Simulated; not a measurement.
**HfSi2As4 monolayer in a perpendicular field**

Aim: how the HfSi2As4 monolayer screens a field along its normal, and what the field does to its bands. A positive field points along +c.

Program: an electronic-structure code. Level of theory: plane-wave DFT, PBE-D3(BJ), built-in PAW (set soft_1); PAW set soft_1. Results are calculated unless marked as measured.

### 1. The structure

The cell holds 7 atoms: 4 As, 2 Si and 1 Hf. Cell: a = 3.630 Å, b = 3.630 Å, c = 50.029 Å, α = 90.0°, β = 90.0°, γ = 120.0°. Vacuum lies along c.

### 2. Relaxation

The starting cell is a guess, so the in-plane lattice and the atoms are relaxed first, with the slab cut off from its images along the normal.

File input.yaml:

```yaml
crystal:
  lattice:
    - [3.63, 0.0, 0.0]
    - [-1.815, 3.1436722157, 0.0]
    - [0.0, 0.0, 50.0294887581]
  atoms:
    - { symbol: As, position: [0.0, 0.0, 0.4047612818] }
    - { symbol: Si, position: [0.3333333333, 0.6666666667, 0.4199917219] }
    - { symbol: As, position: [0.3333333333, 0.6666666667, 0.4645654334] }
    - { symbol: Hf, position: [0.0, 0.0, 0.5] }
    - { symbol: As, position: [0.3333333333, 0.6666666667, 0.5354345666] }
    - { symbol: Si, position: [0.3333333333, 0.6666666667, 0.5800082781] }
    - { symbol: As, position: [0.0, 0.0, 0.5952387182] }
  periodic: [true, true, false]
kpoints:
  mp_grid: { grid: [12, 12, 1] }
hamiltonian:
  xc: pbe
  dispersion: d3bj
  pseudopotentials: { kind: paw, paw: { folder: soft_1 } }
scf:
  occupations: { method: fermi_dirac, width: 0.05 }
  convergence: { dr2_threshold: 1.0e-09 }
relax:
  f_tol: 0.004
  max_steps: 90
  cell: {}
output:
  write_potential: true
  write_density: true
  volumetric_format: npy
```

Run with:

```sh
dft run input.yaml --threads 4 --pin off --max-ram 6144MiB --backend cpu --events-out ev --progress --plain --runs-dir out
```

Numbers of over 12 decimals in the logs are rounded to 6 here.

The program printed:

```text
Warning: relax.cell: scf.convergence.dr2_threshold = 1e-9 eV is looser than the 1.83533898968e-10 eV advised for a relaxation that steers and ends on the stress (1e-10 eV for each atom of the cell: 7, times the square of relax.cell.stress_2d_tol = 0.05 N/m over 19.5 Å (the atoms' height at the walk's start and 5 Å past either face), 2.560e-2 GPa, over a crystal's default 0.05). What an SCF threshold leaves in a stress goes as its square root, and in the free energy as the threshold itself, and one threshold admits the most on a small cell: [figures from the program's tests cut] Set scf.convergence.dr2_threshold to 1.83533898968e-10 eV or tighter. [rest of the remark cut]
Engine: dft, x86_64-unknown-linux-gnu
Pseudopotentials: kind: paw
Pseudopotential: As, paw, valence charge 15, recommended cutoff 420 eV (normal), soft_1/As.paw
Pseudopotential: Si, paw, valence charge 4, recommended cutoff 420 eV (normal), soft_1/Si.paw
Pseudopotential: Hf, paw, valence charge 26, recommended cutoff 420 eV (normal), soft_1/Hf.paw
Functional definition: PBE
  parameter kappa = 0.804
  parameter beta = 0.066725
  exchange = pbe_x(kappa = kappa, mu = beta*pi^2/3)
  correlation = pbe_c(beta = beta)
Crystal: 7 atoms, lattice volume = 570.913 Å³
Basis set: ecut = 420 eV, 10991 PW (Γ), exchange–correlation on 50×50×720 points (8 copies of the dense FFT grid, shifted against one another)
Bands: 57, of which v1, the nominal top of the filled ones, is band 47 counted from 1 (46 counted from 0)
Symmetry: 12 space group operations
Space group: P-6m2 (ITA 187), of the structure as read, at distance tolerance 8.3e-5 Å
k-points: 19 of 144 (time reversal used)
Non-local potential: As, projectors of the file, l = 0: 2, l = 1: 2, l = 2: 3, l = 3: 1
Non-local potential: Si, projectors of the file, l = 0: 2, l = 1: 2, l = 2: 1
Non-local potential: Hf, projectors of the file, l = 0: 3, l = 1: 2, l = 2: 2, l = 3: 3
PAW form: soft (Blöchl's): semilocal exchange-correlation on the pseudo side does not see the compensation charge
PAW one-centre angular grid: As, 590 points (default); XC on 64 Gauss nodes
PAW one-centre angular grid: Si, 110 points (default); XC on 64 Gauss nodes
PAW one-centre angular grid: Hf, 590 points (default); XC on 64 Gauss nodes
Initial density: superposition of atomic densities (neutral atoms: chi_scale 0, normalization atom)
Initial wavefunctions: pseudopotential atomic-orbital guess
Functional: x = pbe(κ = 0.804, μ = 0.219515), c = pbe(β = 0.066725)
SCF iter   1: F=—  HF=-36421.547893 eV  |F-HF|=—  |Δ(HF+E_count)|=         —  Δρ=2.14e-2  dr2=4.16e0  ethr=3.10e-3  ⟨swp⟩=11.3  Hψ=6056  notcnv=0  defer=23
preconditioner: auto → LDOS  [insulator: Δε(μ)=0.136 eV  Ē_g=10.622 eV  σ=0.050 eV  W_gap=0.59  n_scr=62 (ndim 8)  ℏωp=10.5 eV  f_vac=0.729  D(μ)=1.18/eV (n_scr^D=8)  ε∞_Penn≈2.0  β→1.0]
SCF iter   2: F=—  HF=-36421.818191 eV  |F-HF|=—  |Δ(HF+E_count)|=   2.70e-1  Δρ=1.28e-2  dr2=1.93e1  ethr=3.10e-3  ⟨swp⟩=5.4  Hψ=2347  notcnv=0  defer=60  recentre
SCF iter   3: F=—  HF=-36420.785280 eV  |F-HF|=—  |Δ(HF+E_count)|=    1.03e0  Δρ=8.07e-3  dr2=7.27e-1  ethr=3.10e-3  ⟨swp⟩=5.2  Hψ=2328  notcnv=0  defer=42
SCF iter   4: F=—  HF=-36420.656950 eV  |F-HF|=—  |Δ(HF+E_count)|=   1.28e-1  Δρ=1.28e-3  dr2=5.04e-2  ethr=7.74e-4  ⟨swp⟩=3.9  Hψ=2032  notcnv=0  defer=48
SCF iter   5: F=—  HF=-36420.649824 eV  |F-HF|=—  |Δ(HF+E_count)|=   7.13e-3  Δρ=5.27e-4  dr2=1.04e-2  ethr=5.36e-5  ⟨swp⟩=3.3  Hψ=2103  notcnv=0  defer=48
SCF iter   6: F=—  HF=-36420.649158 eV  |F-HF|=—  |Δ(HF+E_count)|=   6.66e-4  Δρ=1.68e-4  dr2=1.13e-3  ethr=1.11e-5  ⟨swp⟩=3.1  Hψ=1831  notcnv=0  defer=48
SCF iter   7: F=—  HF=-36420.649093 eV  |F-HF|=—  |Δ(HF+E_count)|=   6.52e-5  Δρ=5.53e-5  dr2=1.66e-4  ethr=1.21e-6  ⟨swp⟩=3.0  Hψ=1734  notcnv=0  defer=48
SCF iter   8: F=—  HF=-36420.649086 eV  |F-HF|=—  |Δ(HF+E_count)|=   7.09e-6  Δρ=2.02e-5  dr2=1.39e-5  ethr=1.76e-7  ⟨swp⟩=2.9  Hψ=1762  notcnv=0  defer=48
SCF iter   9: F=—  HF=-36420.649055 eV  |F-HF|=—  |Δ(HF+E_count)|=   3.09e-5  Δρ=7.62e-6  dr2=1.23e-6  ethr=1.47e-8  ⟨swp⟩=3.1  Hψ=1902  notcnv=0  defer=48
SCF iter  10: F=—  HF=-36420.649073 eV  |F-HF|=—  |Δ(HF+E_count)|=   1.76e-5  Δρ=3.82e-6  dr2=1.88e-7  ethr=1.31e-9  ⟨swp⟩=3.1  Hψ=2392  notcnv=0  defer=48
SCF iter  11: F=—  HF=-36420.649073 eV  |F-HF|=—  |Δ(HF+E_count)|=   1.41e-7  Δρ=1.08e-6  dr2=7.07e-9  ethr=2.01e-10  ⟨swp⟩=3.1  Hψ=2377  notcnv=0  defer=48
SCF iter  12: F=-36420.649073 eV  HF=-36420.649073 eV  |F-HF|=4.93e-9  |Δ(HF+E_count)|=   2.99e-8  Δρ=3.64e-7  dr2=7.94e-10  ethr=1.06e-12  ⟨swp⟩=13.2  Hψ=9363  notcnv=0
SCF 1 converged in 12 iterations: F = -36420.649073 eV  dr2 = 7.94e-10
  greatest PAW one-centre occupation: 0.999 electrons in one spin orbital (limit 2), on the As atom at site 4 (counted from 0), in its partial waves of l = 2
relax step   1: F+E_penalty+E_count = -36420.64907270 eV  Δ(F+E_penalty+E_count) = +0.000e0 eV  max|allowed force component| = 3.178e0 eV/Å  Δτ_max = 0.0000 Å  P = +9.883 N/m  Ω = 570.913 Å³  fix = [c, alpha, beta]  reactions: c +0.000 N/m  (12 SCF iters, accepted)
Crystal: 7 atoms, lattice volume = 571.295 Å³
Initial density: handed on by an earlier stage of this run
Initial wavefunctions: those handed on with the density
iter 1 solved again at ethr=5.97e-4 eV; its pass at ethr=3.10e-3 eV (dr2=5.61e-1 eV) is discarded
SCF iter   1: F=—  HF=-36422.145137 eV  |F-HF|=—  |Δ(HF+E_count)|=         —  Δρ=7.03e-3  dr2=5.63e-1  ethr=5.97e-4  ⟨swp⟩=3.5  Hψ=6094  notcnv=0
preconditioner: auto → LDOS  [metal: Δε(μ)=0.024 eV  Ē_g=10.579 eV  σ=0.050 eV  W_gap=0.12  n_scr=62 (ndim 8)  ℏωp=10.5 eV  f_vac=0.729  D(μ)=1.85/eV (n_scr^D=12)  β→1.0]
SCF iter   2: F=—  HF=-36422.098314 eV  |F-HF|=—  |Δ(HF+E_count)|=   4.68e-2  Δρ=3.48e-3  dr2=2.73e-1  ethr=5.97e-4  ⟨swp⟩=5.8  Hψ=2198  notcnv=0
SCF iter   3: F=—  HF=-36422.050173 eV  |F-HF|=—  |Δ(HF+E_count)|=   4.81e-2  Δρ=1.29e-3  dr2=5.26e-2  ethr=2.90e-4  ⟨swp⟩=4.9  Hψ=2263  notcnv=0  defer=44
SCF iter   4: F=—  HF=-36422.041122 eV  |F-HF|=—  |Δ(HF+E_count)|=   9.05e-3  Δρ=4.80e-4  dr2=7.38e-3  ethr=5.60e-5  ⟨swp⟩=3.7  Hψ=1975  notcnv=0  defer=52
SCF iter   5: F=—  HF=-36422.040274 eV  |F-HF|=—  |Δ(HF+E_count)|=   8.48e-4  Δρ=1.59e-4  dr2=1.31e-4  ethr=7.85e-6  ⟨swp⟩=3.0  Hψ=1564  notcnv=0  defer=52
SCF iter   6: F=—  HF=-36422.040317 eV  |F-HF|=—  |Δ(HF+E_count)|=   4.32e-5  Δρ=5.23e-5  dr2=2.72e-5  ethr=1.39e-7  ⟨swp⟩=3.8  Hψ=2321  notcnv=0  defer=52
SCF iter   7: F=—  HF=-36422.040297 eV  |F-HF|=—  |Δ(HF+E_count)|=   1.98e-5  Δρ=1.54e-5  dr2=1.39e-6  ethr=2.90e-8  ⟨swp⟩=3.1  Hψ=1916  notcnv=0  defer=52
[...]
SCF iter   6: F=—  HF=-36422.217802 eV  |F-HF|=—  |Δ(HF+E_count)|=   2.10e-5  Δρ=2.11e-5  dr2=1.56e-6  ethr=1.88e-8  ⟨swp⟩=3.2  Hψ=2213  notcnv=0  defer=48
SCF iter   7: F=—  HF=-36422.217824 eV  |F-HF|=—  |Δ(HF+E_count)|=   2.20e-5  Δρ=5.15e-6  dr2=1.42e-7  ethr=1.66e-9  ⟨swp⟩=3.0  Hψ=2205  notcnv=0  defer=48
SCF iter   8: F=—  HF=-36422.217825 eV  |F-HF|=—  |Δ(HF+E_count)|=   6.36e-8  Δρ=1.80e-6  dr2=2.30e-8  ethr=1.51e-10  ⟨swp⟩=3.0  Hψ=2376  notcnv=0  defer=48
SCF iter   9: F=—  HF=-36422.217825 eV  |F-HF|=—  |Δ(HF+E_count)|=   1.06e-8  Δρ=7.06e-7  dr2=3.45e-9  ethr=2.45e-11  ⟨swp⟩=3.0  Hψ=2254  notcnv=0  defer=48
SCF iter  10: F=-36422.217825 eV  HF=-36422.217825 eV  |F-HF|=1.88e-9  |Δ(HF+E_count)|=   3.42e-9  Δρ=3.70e-7  dr2=9.62e-10  ethr=1.06e-12  ⟨swp⟩=12.5  Hψ=8483  notcnv=0
SCF 3 converged in 10 iterations: F = -36422.217825 eV  dr2 = 9.62e-10
  greatest PAW one-centre occupation: 0.999 electrons in one spin orbital (limit 2), on the As atom at site 6 (counted from 0), in its partial waves of l = 2
relax step   3: F+E_penalty+E_count = -36422.21782452 eV  Δ(F+E_penalty+E_count) = -1.775e-1 eV  max|allowed force component| = 6.603e-2 eV/Å  Δτ_max = 0.1113 Å  P = +1.971 N/m  Ω = 588.083 Å³  energy of the carried Pulay correction = -6.717e-4 eV  fix = [c, alpha, beta]  reactions: c +0.000 N/m  (10 SCF iters, accepted)
[...]
relax step   4: F+E_penalty+E_count = -36422.23647807 eV  Δ(F+E_penalty+E_count) = -1.865e-2 eV  max|allowed force component| = 5.178e-2 eV/Å  Δτ_max = 0.0513 Å  P = -0.036 N/m  Ω = 603.754 Å³  energy of the carried Pulay correction = -1.268e-3 eV  fix = [c, alpha, beta]  reactions: c -0.000 N/m  (10 SCF iters, accepted)
[...]
relax step   5: F+E_penalty+E_count = -36422.23705004 eV  Δ(F+E_penalty+E_count) = -5.720e-4 eV  max|allowed force component| = 2.698e-3 eV/Å  Δτ_max = 0.0119 Å  P = +0.016 N/m  Ω = 602.464 Å³  energy of the carried Pulay correction = -1.219e-3 eV  fix = [c, alpha, beta]  reactions: c +0.000 N/m  (8 SCF iters, accepted)
Initial wavefunctions: pseudopotential atomic-orbital guess (no wavefunctions were taken with the density)
iter 1 solved again at ethr=1.44e-6 eV; its pass at ethr=3.10e-3 eV (dr2=1.35e-3 eV) is discarded
SCF iter   1: F=—  HF=-36422.236765 eV  |F-HF|=—  |Δ(HF+E_count)|=         —  Δρ=1.04e-4  dr2=2.17e-6  ethr=1.44e-6  ⟨swp⟩=6.5  Hψ=9939  notcnv=0
eigensolver tolerance schedule: the retry pair's looser diagonalisation over-reported the residual by 622.55 of it (diagonalisation noise at 0.41 of the residual, at the tolerance the schedule requests for it); recorded, not acted on — ethr = c·dr2/N_el stays at c = 1.0e-1
SCF iter   2: F=—  HF=-36422.238698 eV  |F-HF|=—  |Δ(HF+E_count)|=   1.93e-3  Δρ=1.71e-5  dr2=1.35e-6  ethr=2.31e-9  ⟨swp⟩=4.5  Hψ=3266  notcnv=0
SCF iter   3: F=—  HF=-36422.238696 eV  |F-HF|=—  |Δ(HF+E_count)|=   2.14e-6  Δρ=1.02e-5  dr2=6.57e-7  ethr=1.44e-9  ⟨swp⟩=3.6  Hψ=2421  notcnv=0
SCF iter   4: F=—  HF=-36422.238696 eV  |F-HF|=—  |Δ(HF+E_count)|=   4.31e-7  Δρ=1.95e-6  dr2=1.70e-8  ethr=6.99e-10  ⟨swp⟩=3.1  Hψ=2298  notcnv=0
SCF iter   5: F=—  HF=-36422.238695 eV  |F-HF|=—  |Δ(HF+E_count)|=   1.14e-7  Δρ=3.75e-7  dr2=2.57e-9  ethr=1.81e-11  ⟨swp⟩=3.6  Hψ=2568  notcnv=0
SCF iter   6: F=-36422.238696 eV  HF=-36422.238696 eV  |F-HF|=8.19e-9  |Δ(HF+E_count)|=   1.04e-7  Δρ=1.27e-7  dr2=6.77e-10  ethr=1.06e-12  ⟨swp⟩=18.2  Hψ=9138  notcnv=0
SCF 6 converged in 6 iterations: F = -36422.238696 eV  dr2 = 6.77e-10
relax step   6: F+E_penalty+E_count = -36422.23869560 eV  Δ(F+E_penalty+E_count) = -1.646e-3 eV  max|allowed force component| = 2.645e-3 eV/Å  Δτ_max = 0.0000 Å  P = +0.034 N/m  Ω = 602.464 Å³  fix = [c, alpha, beta]  reactions: c +0.000 N/m  stress off target by 3.40e-2 N/m on what of the cell is left free  SCF on the basis re-selected at this cell (its energy is not comparable with the rows above)  (6 SCF iters)
basis re-selected at this cell: Δ(F+E_penalty+E_count) = -1.646e-3 eV, ΔP = +0.018 N/m vs the last step (what re-selecting the basis moved, of the pressure what is left beyond the Pulay correction that the steps carried, after the strain that the cell walked since its last selection, with what the two solves' SCF thresholds leave and, on support functions, any second-order correction that the steps lacked; it is no m [...]
WARN: The input density's exchange-correlation potential varies sharply where the density is thin. Do not read a vacuum level from v_tot or v_xc, or from such a field of the output density. On a cell that repeats whose density bears no net charge and no dipole along the vacuum's axis use v_es (v_loc + v_h of the components); under efield.dipole_correction with no amplitude use v_es + v_field, which holds any external [...]
SCF converged after 6 iterations
Free energy (F): -36422.238696 eV
Harris-Foulkes:  -36422.238696 eV  (|F-HF|=8.19e-9)
Internal energy: -36422.228616 eV  (E = F + TS)
E sigma→0 (E₀):  -36422.233656 eV
Entropy (-TS):   -0.010079 eV (-1.440 meV/atom)
Fermi energy:    -4.994225 eV
--- Per-component energies (eV) ---
  E_band       = -2505.584624
  E_kinetic    = 880.294922
  E_local      = -604433.470410  (includes V_loc(G=0)·N_el)
  E_nonlocal   = -1468.845668
  E_hartree    = 301836.206336
  E_xc         = -661.154640
  E_vxc        = -645.442133  (∫ρ·V_xc dr)
  E_paw        = -16773.606112  (= ΣΔE_a)
  E_vpaw       = -510.547206  (= ΣTr[D̂ρ^β])
  E_aug_tail   = 0.000131  (compensation charges beyond the density's cutoff)
  E_ewald      = 284200.609439
  E_disp       = -2.262614  (pairwise vdW)
  E_smearing   = -0.010079  (= −TS)
  E_closure    = 0.000000  (closes the sum)
  Σ components = -36422.238696   (vs F -36422.238696, Δ=0.00e0)
--- Forces (eV/Å), atoms counted from 1 ---
  atom   1  As    -0.00000000     0.00000000     0.00041263
  atom   2  Si    -0.00000000    -0.00000000    -0.00264481
  atom   3  As    -0.00000000     0.00000000    -0.00014305
  atom   4  Hf    -0.00000000     0.00000000    -0.00000000
  atom   5  As    -0.00000000     0.00000000     0.00014305
  atom   6  Si    -0.00000000    -0.00000000     0.00264481
  atom   7  As    -0.00000000     0.00000000    -0.00041263
  max |Σ_I F_I| component: 9.37e-17 eV/Å
--- 2D stress c σ (N/m, compression-positive) ---
        0.033987      -0.000000      -0.000000
       -0.000000       0.033987      -0.000000
       -0.000000      -0.000000       0.000000
  P = ½ c Tr σ = 0.0340 N/m
--- Band table (eV; the first three rows and the last of 19) ---
  k-point 0: bands = [... 43 lower, -5.8374, -5.8374, -4.8671, -4.8671, -4.2392, -3.3188, -3.0676, -2.1114, ... 6 higher]
  k-point 1: bands = [... 43 lower, -5.9770, -5.9154, -5.0921, -5.0023, -4.1214, -2.7912, -2.7367, -2.0918, ... 6 higher]
  k-point 2: bands = [... 43 lower, -6.0921, -5.8741, -5.6385, -5.3276, -4.2298, -2.9349, -2.8749, -1.8232, ... 6 higher]
  k-point 18: bands = [... 43 lower, -7.6794, -7.4618, -6.4928, -5.6374, -3.6814, -3.1787, -2.7032, -2.4829, ... 6 higher]
  the weakly bound empty levels are not read free of the cell's end (no_gap_told)
--- Relaxed structure (5 steps of the walk, 5 accepted, 1 SCFs on fresh bases) ---
  F+E_penalty+E_count = -36422.23869560 eV   max|allowed force component| = 2.645e-3 eV/Å   (the final SCF, on the basis selected at the relaxed cell)
  cell:  # Å, volume = 602.4642 Å³
    - [3.728956, 0, 0]
    - [-1.864478, 3.229371, 0]
    - [0, 0, 50.0294887581]
  atoms:
    - { symbol: As, position: [9.932824965318213e-18, -5.263871086846419e-17, 0.400410] }
    - { symbol: Si, position: [0.333333, 0.666667, 0.421853] }
    - { symbol: As, position: [0.333333, 0.666667, 0.468476] }
    - { symbol: Hf, position: [1.057355261855499e-17, -5.1357255561990634e-17, 0.500000] }
    - { symbol: As, position: [0.333333, 0.666667, 0.531524] }
    - { symbol: Si, position: [0.333333, 0.666667, 0.578147] }
    - { symbol: As, position: [1.1214280271791768e-17, -5.007580025551708e-17, 0.599590] }
```

Wall time 1.9 min (4 threads of Intel Xeon Platinum 8259CL at 2.50GHz (Skylake/Cascade Lake), shared host); peak memory 1.4 GiB.

Relaxation path:

| step | energy less that of the first step (eV) | largest force component (eV/Å) | volume (Å³) |
| --- | --- | --- | --- |
| 1 | 0.0000 | 3.1777 | 570.91 |
| 2 | -1.3912 | 0.8879 | 571.30 |
| 3 | -1.5688 | 0.0660 | 588.08 |
| 4 | -1.5874 | 0.0518 | 603.75 |
| 5 | -1.5880 | 0.0027 | 602.46 |
| 6* | -1.5896 | 0.0026 | 602.46 |

Relaxation steps marked * repeat the geometry before them on a plane-wave basis chosen anew for their cell, so energy and pressure can jump there.

The run keeps the 12 symmetry operations that it works with, so distortions that break them were not tested.

| cell as run | before | after | change |
| --- | --- | --- | --- |
| a (Å) | 3.630 | 3.729 | +2.7 % |
| b (Å) | 3.630 | 3.729 | +2.7 % |

The atoms that moved most (Å, along periodic axes as changes of fractional coordinates times the final cell, across vacuum about the mean position):

| atom | dx | dy | dz | length |
| --- | --- | --- | --- | --- |
| As1 | 0.000 | 0.000 | -0.218 | 0.218 |
| As7 | 0.000 | 0.000 | 0.218 | 0.218 |
| As5 | 0.000 | 0.000 | -0.196 | 0.196 |
| As3 | 0.000 | 0.000 | 0.196 | 0.196 |
| Si6 | 0.000 | 0.000 | -0.093 | 0.093 |
| Si2 | 0.000 | 0.000 | 0.093 | 0.093 |

Numbers from this step:

```yaml
energy_at_zero_smearing: -36422.2337 eV
```

The lattice constant a goes from 3.630 to 3.729 Å.

(Part 1 of 2 ends here.)

[Logs are printed without paths, hosts, clocks, repeated set-up lines and the standing remarks that a program may print on its own settings, such as how far it seeks lower states.]

[Hosts, paths, dates, database ids (printed as entryN), source tags and the programs' standing remarks are cut or masked in the printed files.]

[Maps of the electrostatic potential energy from the program leave out the sawtooth potential of an applied field or a dipole correction, so their vacuum need not be flat; planar profiles and work functions include it.]
